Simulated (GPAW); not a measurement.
# Screening of a field by 1T-PdTe2 monolayer

How does 1T-PdTe2 monolayer screen a perpendicular field?

Calculated with GPAW 26.7.0; GPAW, PAW setups; layer in a repeated cell with vacuum, relaxation of atoms and in-plane cell, in the first sound run; inputs show where later runs differ.

Most raw output is cut from this account.

### 1. The structure

The cell holds 3 atoms: 2 Te and 1 Pd. Its edges and angles: a = 4.030 Å, b = 4.030 Å, c = 18.541 Å, α = 90.0°, β = 90.0°, γ = 120.0°. Vacuum lies along c.

### 2. Relaxation

The atoms are relaxed first, since the surface dipole, and with it the work function, follows the positions of the outer layers.

run.py reads:

```python
import json
import numpy as np
from ase import Atoms
from ase.filters import FrechetCellFilter
from ase.optimize import BFGS
from gpaw import GPAW, PW

slab = Atoms(
    ['Te', 'Pd', 'Te'],
    positions=[
        [2.01500, 1.16336, 8.00000],
        [0.00000, 0.00000, 9.27050],
        [-0.00000, 2.32672, 10.54100]],
    cell=[[4.03, 0.0, 0.0], [-2.015, 3.49008, 0.0], [0.0, 0.0, 18.541]],
    pbc=[True, True, True])

slab.calc = GPAW(mode=PW(600), xc='PBE', kpts={'size': (9, 9, 1), 'gamma': True},
                 occupations={'name': 'fermi-dirac', 'width': 0.05}, nbands='160%',
                 convergence={'density': 1e-05}, maxiter=200,
                 symmetry={'tolerance': 1e-3}, txt='slab.txt')
result = {}
# The in-plane cell is free; stress needs a cell that repeats along all three vectors
path = []
opt = BFGS(FrechetCellFilter(slab, mask=[1, 1, 0, 0, 0, 1]), maxstep=0.2)
opt.attach(lambda: path.append((slab.get_potential_energy(), slab.positions.tolist(), slab.get_forces().tolist())))
result['relaxed'] = bool(opt.run(fmax=0.02, steps=45))
result['path'] = path
result['cell'] = slab.cell.tolist()
print('in-plane lattice', slab.cell.cellpar().round(4)[[0, 1, 5]])
energy = slab.get_potential_energy()
fermi = slab.calc.get_fermi_level()
v = slab.calc.get_electrostatic_potential().mean((0, 1)) - fermi
n = slab.calc.get_pseudo_density().mean((0, 1))
L = slab.cell[2, 2]
z = np.arange(len(v)) * L / len(v)
low, high = slab.positions[:, 2].min(), slab.positions[:, 2].max()
below, above = np.interp([low - 5.8, high + 5.8], z, v)
slopes = [np.interp(x, z, np.gradient(v, z)) for x in (low - 5.8, high + 5.8)]
eps = np.array([[slab.calc.get_eigenvalues(k, s) for k in range(len(slab.calc.get_ibz_k_points()))]
                for s in range(slab.calc.get_number_of_spins())]) - fermi
top, bottom = eps[eps < 0].max(), eps[eps > 0].min()
dipole = slab.get_dipole_moment()[2]
print(f'energy {energy:.4f} eV, Fermi level {fermi:.4f} eV, dipole {dipole:.5f} e A')
print(f'potential 5.8 A off the faces, from the Fermi level: lower {below:.4f} eV, upper {above:.4f} eV')
print(f'slope of the potential there: lower {slopes[0]:.5f}, upper {slopes[1]:.5f} eV/A')
print(f'nearest levels on the mesh: {top:.4f} and {bottom:.4f} eV')
print('magnetic moment', round(slab.get_magnetic_moment(), 3))
result.update(energy=energy, fermi=fermi, dipole=dipole, below=below, above=above, slopes=slopes, edges=[top, bottom],
              z=z.tolist(), v=v.tolist(), n=n.tolist(), positions=slab.positions.tolist(),
              forces=slab.get_forces(apply_constraint=False).tolist(), moments=slab.get_magnetic_moments().tolist())
json.dump(result, open('result.json', 'w'))
```

On the command line:

```console
> OMP_NUM_THREADS=1 OPENBLAS_NUM_THREADS=1 python run.py
```

Wall time 5.1 min (1 thread of Intel Xeon 6975P-C (Granite Rapids), shared host); peak memory 0.36 GiB.

Numbers from this step:

- dipole along the normal: -5.15e-4 e·Å
- levels nearest the Fermi level on the mesh: -0.08712, 0.1531 eV from the Fermi level

Table of electrostatic potential energy of an electron (without an applied field's), less the Fermi level, planar mean by z:

```csv
z (Å),"electrostatic potential energy of an electron (without an applied field's), less the Fermi level, planar mean (eV)"
0,4.53
1,4.53
2,4.53
3,4.53
4,4.53
5,4.51
6,4.23
7,0.252
8,-15.1
9,-9.14
10,-6.97
11,-10.1
12,3.26
13,4.44
14,4.53
15,4.53
16,4.53
17,4.53
18,4.53
```

The pseudo valence density, planar mean oscillates, so the rows of the table below give means over windows of 1 Å about each position, cut where the curve ends. Its maxima inside the range that stand out by 2 % of the span (Å: e/Å³): 7.4: 0.234, 9.4: 1.33, 11.1: 0.234. Its minima: 7.9: 0.113, 10.6: 0.113.

Table of pseudo valence density, planar mean by z; means over each step:

z (Å), pseudo valence density, planar mean (e/Å³) and a bar:
```
        4       0.00 
        5       0.00 
        6       0.02 #
        7       0.15 #####
        8       0.21 #######
        9       0.91 ##############################
       10       0.48 ################
       11       0.18 ######
       12       0.06 ##
       13       0.00 
       14       0.00 
       15       0.00
```

The relaxation lowered the energy of the cell by 0.0956 eV (energies extrapolated to zero smearing; the optimiser's log prints free energies). The largest force left on a free atom is 0.0048 eV/Å.

### 3. Plane waves, PBE

The work function is the vacuum plateau of the electrostatic potential less the Fermi level; a dipole layer lets the two faces have plateaus of their own.

This step: GPAW, PAW setups; slab in vacuum (GPAW 26.7.0).

The cell differs from the one that the last finished run ended in (c 18.541 → 18.761 Å).

Changes to run.py since step 2:

```diff
@@ -3,4 +3,2 @@
 from ase import Atoms
-from ase.filters import FrechetCellFilter
-from ase.optimize import BFGS
 from gpaw import GPAW, PW
@@ -10,21 +8,14 @@
     positions=[
-        [2.01500, 1.16336, 8.00000],
-        [0.00000, 0.00000, 9.27050],
-        [-0.00000, 2.32672, 10.54100]],
-    cell=[[4.03, 0.0, 0.0], [-2.015, 3.49008, 0.0], [0.0, 0.0, 18.541]],
-    pbc=[True, True, True])
+        [2.00882, 1.15979, 8.00000],
+        [-0.00000, -0.00000, 9.38036],
+        [-0.00000, 2.31959, 10.76072]],
+    cell=[[4.01765, -0.0, 0.0], [-2.00882, 3.47938, 0.0], [0.0, 0.0, 18.7607]],
+    pbc=[True, True, False])
 
-slab.calc = GPAW(mode=PW(600), xc='PBE', kpts={'size': (9, 9, 1), 'gamma': True},
+slab.calc = GPAW(mode=PW(400), xc='PBE', kpts={'size': (9, 9, 1), 'gamma': True},
                  occupations={'name': 'fermi-dirac', 'width': 0.05}, nbands='160%',
                  convergence={'density': 1e-05}, maxiter=200,
+                 poissonsolver={'dipolelayer': 'xy'},
                  symmetry={'tolerance': 1e-3}, txt='slab.txt')
 result = {}
-# The in-plane cell is free; stress needs a cell that repeats along all three vectors
-path = []
-opt = BFGS(FrechetCellFilter(slab, mask=[1, 1, 0, 0, 0, 1]), maxstep=0.2)
-opt.attach(lambda: path.append((slab.get_potential_energy(), slab.positions.tolist(), slab.get_forces().tolist())))
-result['relaxed'] = bool(opt.run(fmax=0.02, steps=45))
-result['path'] = path
-result['cell'] = slab.cell.tolist()
-print('in-plane lattice', slab.cell.cellpar().round(4)[[0, 1, 5]])
 energy = slab.get_potential_energy()
```

It took 28 s on 1 thread; peak memory 0.2 GiB.

Numbers from this step:

| Property | Result |
| --- | --- |
| dipole along the normal | -2.40e-4 e·Å |
| levels nearest the Fermi level on the mesh | -0.08740, 0.1534 eV from the Fermi level |
| upper work function | 4.531 eV |
| lower work function | 4.534 eV |

The electrostatic potential energy of an electron (without an applied field's), less the Fermi level, planar mean by z:

```csv
z (Å),"electrostatic potential energy of an electron (without an applied field's), less the Fermi level, planar mean (eV)"
0,4.53
1,4.53
2,4.53
3,4.53
4,4.53
5,4.52
6,4.31
7,1.32
8,-15.6
9,-7.96
10,-6.55
11,-12.6
12,2.82
13,4.41
14,4.52
15,4.53
16,4.53
17,4.53
18,4.53
```

The pseudo valence density, planar mean by z:

z (Å), pseudo valence density, planar mean (e/Å³) and a bar from the least value:
```
     0.00       0.00 
     0.42       0.00 
     1.04       0.00 
     1.46       0.00 
     2.08       0.00 
     2.50       0.00 
     2.92       0.00 
     3.54       0.00 
     3.96       0.00 
     4.59       0.00 
     5.00       0.00 
     5.42       0.00 
     6.05       0.01 
     6.46       0.03 #
     7.09       0.14 ####
     7.50       0.24 ######
     7.92       0.10 ###
     8.55       0.38 ##########
     8.96       0.67 ##################
     9.59       1.12 ##############################
    10.01       0.45 ############
    10.63       0.14 ####
    11.05       0.18 #####
    11.46       0.20 #####
    12.09       0.05 #
    12.51       0.02 
    13.13       0.00 
    13.55       0.00 
    13.97       0.00 
    14.59       0.00 
    15.01       0.00 
    15.63       0.00 
    16.05       0.00 
    16.47       0.00 
    17.09       0.00 
    17.51       0.00 
    18.14       0.00 
    18.55       0.00
```

The potential is flat to 1.4e-5 eV/Å where it is read, so the vacuum is wide enough.

### 4. In a field

A uniform field along the normal polarises the slab; the atoms stay fixed, so this is the electronic response alone.

Changes to run.py since step 3:

```diff
@@ -4,2 +4,3 @@
 from gpaw import GPAW, PW
+from gpaw.external import ConstantElectricField
 
@@ -18,2 +19,3 @@
                  poissonsolver={'dipolelayer': 'xy'},
+                 external=ConstantElectricField(-0.2, [0, 0, 1]),
                  symmetry={'tolerance': 1e-3}, txt='slab.txt')
```

The job ended after 92 s (1 thread; peak memory 0.31 GiB).

This step gave:

| Quantity | Value |
| --- | --- |
| dipole along the normal | -0.08562 e·Å |
| levels nearest the Fermi level on the mesh | -0.08736, 0.1533 eV from the Fermi level |
| potential below the slab, the applied field's own ramp left out | 3.983 eV from the Fermi level |
| potential above the slab, the applied field's own ramp left out | 5.092 eV from the Fermi level |

The electrostatic potential energy of an electron (without an applied field's), less the Fermi level, planar mean by z:

z (Å), electrostatic potential energy of an electron (without an applied field's), less the Fermi level, planar mean (eV) and a bar from the least value:
```
        0        4.5 #############################
        1        4.0 ############################
        2        4.0 ############################
        3        4.0 ############################
        4        4.0 ############################
        5        4.0 ############################
        6        3.8 ############################
        7        0.9 ########################
        8      -15.8 
        9       -8.0 ###########
       10       -6.4 #############
       11      -12.3 #####
       12        3.3 ###########################
       13        5.0 ##############################
       14        5.1 ##############################
       15        5.1 ##############################
       16        5.1 ##############################
       17        5.1 ##############################
       18        5.1 ##############################
```

The dipole is now -0.0856 e Å, against -2.4e-4 in the run without a field.

### 5. In a field

Changes to run.py since step 4:

```diff
@@ -19,3 +19,3 @@
                  poissonsolver={'dipolelayer': 'xy'},
-                 external=ConstantElectricField(-0.2, [0, 0, 1]),
+                 external=ConstantElectricField(-0.1, [0, 0, 1]),
                  symmetry={'tolerance': 1e-3}, txt='slab.txt')
```

Wall time 65 s (1 thread); peak memory 0.3 GiB.

Numbers from this step:

* dipole along the normal: -0.04279 e·Å
* levels nearest the Fermi level on the mesh: -0.08739, 0.1533 eV from the Fermi level
* potential below the slab, the applied field's own ramp left out: 4.257 eV from the Fermi level
* potential above the slab, the applied field's own ramp left out: 4.811 eV from the Fermi level

The electrostatic potential energy of an electron (without an applied field's), less the Fermi level, planar mean by z:

z (Å), electrostatic potential energy of an electron (without an applied field's), less the Fermi level, planar mean (eV) and a bar from the least value:
```
      0.0        4.5 ##############################
      0.5        4.3 #############################
      1.0        4.3 #############################
      1.5        4.3 #############################
      2.0        4.3 #############################
      2.5        4.3 #############################
      3.0        4.3 #############################
      3.5        4.3 #############################
      4.0        4.3 #############################
      4.5        4.3 #############################
      5.0        4.2 #############################
      5.5        4.2 #############################
      6.0        4.0 #############################
      6.5        3.4 ############################
      7.0        1.1 #########################
      7.5       -6.6 #############
      8.0      -15.7 
      8.5       -8.8 ##########
      9.0       -8.0 ###########
      9.5      -10.5 ########
     10.0       -6.5 #############
     10.5      -12.9 ####
     11.0      -12.4 #####
     11.5       -1.6 #####################
     12.0        3.1 ###########################
     12.5        4.3 #############################
     13.0        4.7 ##############################
     13.5        4.8 ##############################
     14.0        4.8 ##############################
     14.5        4.8 ##############################
     15.0        4.8 ##############################
     15.5        4.8 ##############################
     16.0        4.8 ##############################
     16.5        4.8 ##############################
     17.0        4.8 ##############################
     17.5        4.8 ##############################
     18.0        4.8 ##############################
     18.5        4.7 ##############################
```

The dipole is now -0.0428 e Å, against -2.4e-4 in the run without a field.

### 6. Field on

Changes to run.py since step 5:

```diff
@@ -19,3 +19,3 @@
                  poissonsolver={'dipolelayer': 'xy'},
-                 external=ConstantElectricField(-0.1, [0, 0, 1]),
+                 external=ConstantElectricField(-0.05, [0, 0, 1]),
                  symmetry={'tolerance': 1e-3}, txt='slab.txt')
```

It took 78 s on 1 thread; peak memory 0.3 GiB.

The electrostatic potential energy of an electron (without an applied field's), less the Fermi level, planar mean by z:

```csv
z (Å),"electrostatic potential energy of an electron (without an applied field's), less the Fermi level, planar mean (eV)"
0.0,4.53
0.5,4.39
1.0,4.39
1.5,4.39
2.0,4.39
2.5,4.39
3.0,4.39
3.5,4.39
4.0,4.39
4.5,4.39
5.0,4.38
5.5,4.34
6.0,4.17
6.5,3.55
7.0,1.20
7.5,-6.48
8.0,-15.6
8.5,-8.74
9.0,-7.98
9.5,-10.5
10.0,-6.52
10.5,-13.0
11.0,-12.5
11.5,-1.65
12.0,2.94
12.5,4.21
13.0,4.55
13.5,4.64
14.0,4.66
14.5,4.67
15.0,4.67
15.5,4.67
16.0,4.67
16.5,4.67
17.0,4.67
17.5,4.67
18.0,4.67
18.5,4.63
```

### 7. Field on

Changes to run.py since step 6:

```diff
@@ -19,3 +19,3 @@
                  poissonsolver={'dipolelayer': 'xy'},
-                 external=ConstantElectricField(-0.05, [0, 0, 1]),
+                 external=ConstantElectricField(0.05, [0, 0, 1]),
                  symmetry={'tolerance': 1e-3}, txt='slab.txt')
```

Wall time 84 s (1 thread); peak memory 0.29 GiB.

Electrostatic potential energy of an electron (without an applied field's), less the Fermi level, planar mean against z:

```csv
z (Å),"electrostatic potential energy of an electron (without an applied field's), less the Fermi level, planar mean (eV)"
0.0,4.53
0.5,4.67
1.0,4.67
1.5,4.67
2.0,4.67
2.5,4.67
3.0,4.67
3.5,4.67
4.0,4.67
4.5,4.67
5.0,4.65
5.5,4.61
6.0,4.44
6.5,3.80
7.0,1.43
7.5,-6.30
8.0,-15.5
8.5,-8.65
9.0,-7.94
9.5,-10.5
10.0,-6.58
10.5,-13.1
11.0,-12.7
11.5,-1.86
12.0,2.71
12.5,3.95
13.0,4.28
13.5,4.36
14.0,4.39
14.5,4.39
15.0,4.39
15.5,4.39
16.0,4.39
16.5,4.39
17.0,4.39
17.5,4.39
18.0,4.39
18.5,4.44
```

### 8. Field on

Changes to run.py since step 7:

```diff
@@ -19,3 +19,3 @@
                  poissonsolver={'dipolelayer': 'xy'},
-                 external=ConstantElectricField(0.05, [0, 0, 1]),
+                 external=ConstantElectricField(0.1, [0, 0, 1]),
                  symmetry={'tolerance': 1e-3}, txt='slab.txt')
```

Elapsed: 87 s, on 1 thread; peak memory 0.3 GiB.

The electrostatic potential energy of an electron (without an applied field's), less the Fermi level, planar mean by z:

```csv
z (Å),"electrostatic potential energy of an electron (without an applied field's), less the Fermi level, planar mean (eV)"
0,4.53
1,4.81
2,4.81
3,4.81
4,4.81
5,4.79
6,4.57
7,1.54
8,-15.4
9,-7.92
10,-6.61
11,-12.7
12,2.59
13,4.14
14,4.25
15,4.26
16,4.26
17,4.26
18,4.26
```

The dipole is now 0.0428 e Å, against -2.4e-4 in the run without a field.

(Part 1 of 2 ends here.)

[Logs are printed without paths, hosts, clocks, repeated set-up lines and the standing remarks that a program may print on its own settings, such as how far it seeks lower states.]

[Hosts, paths, dates, database ids (printed as entryN), source tags and the programs' standing remarks are cut or masked in the printed files.]
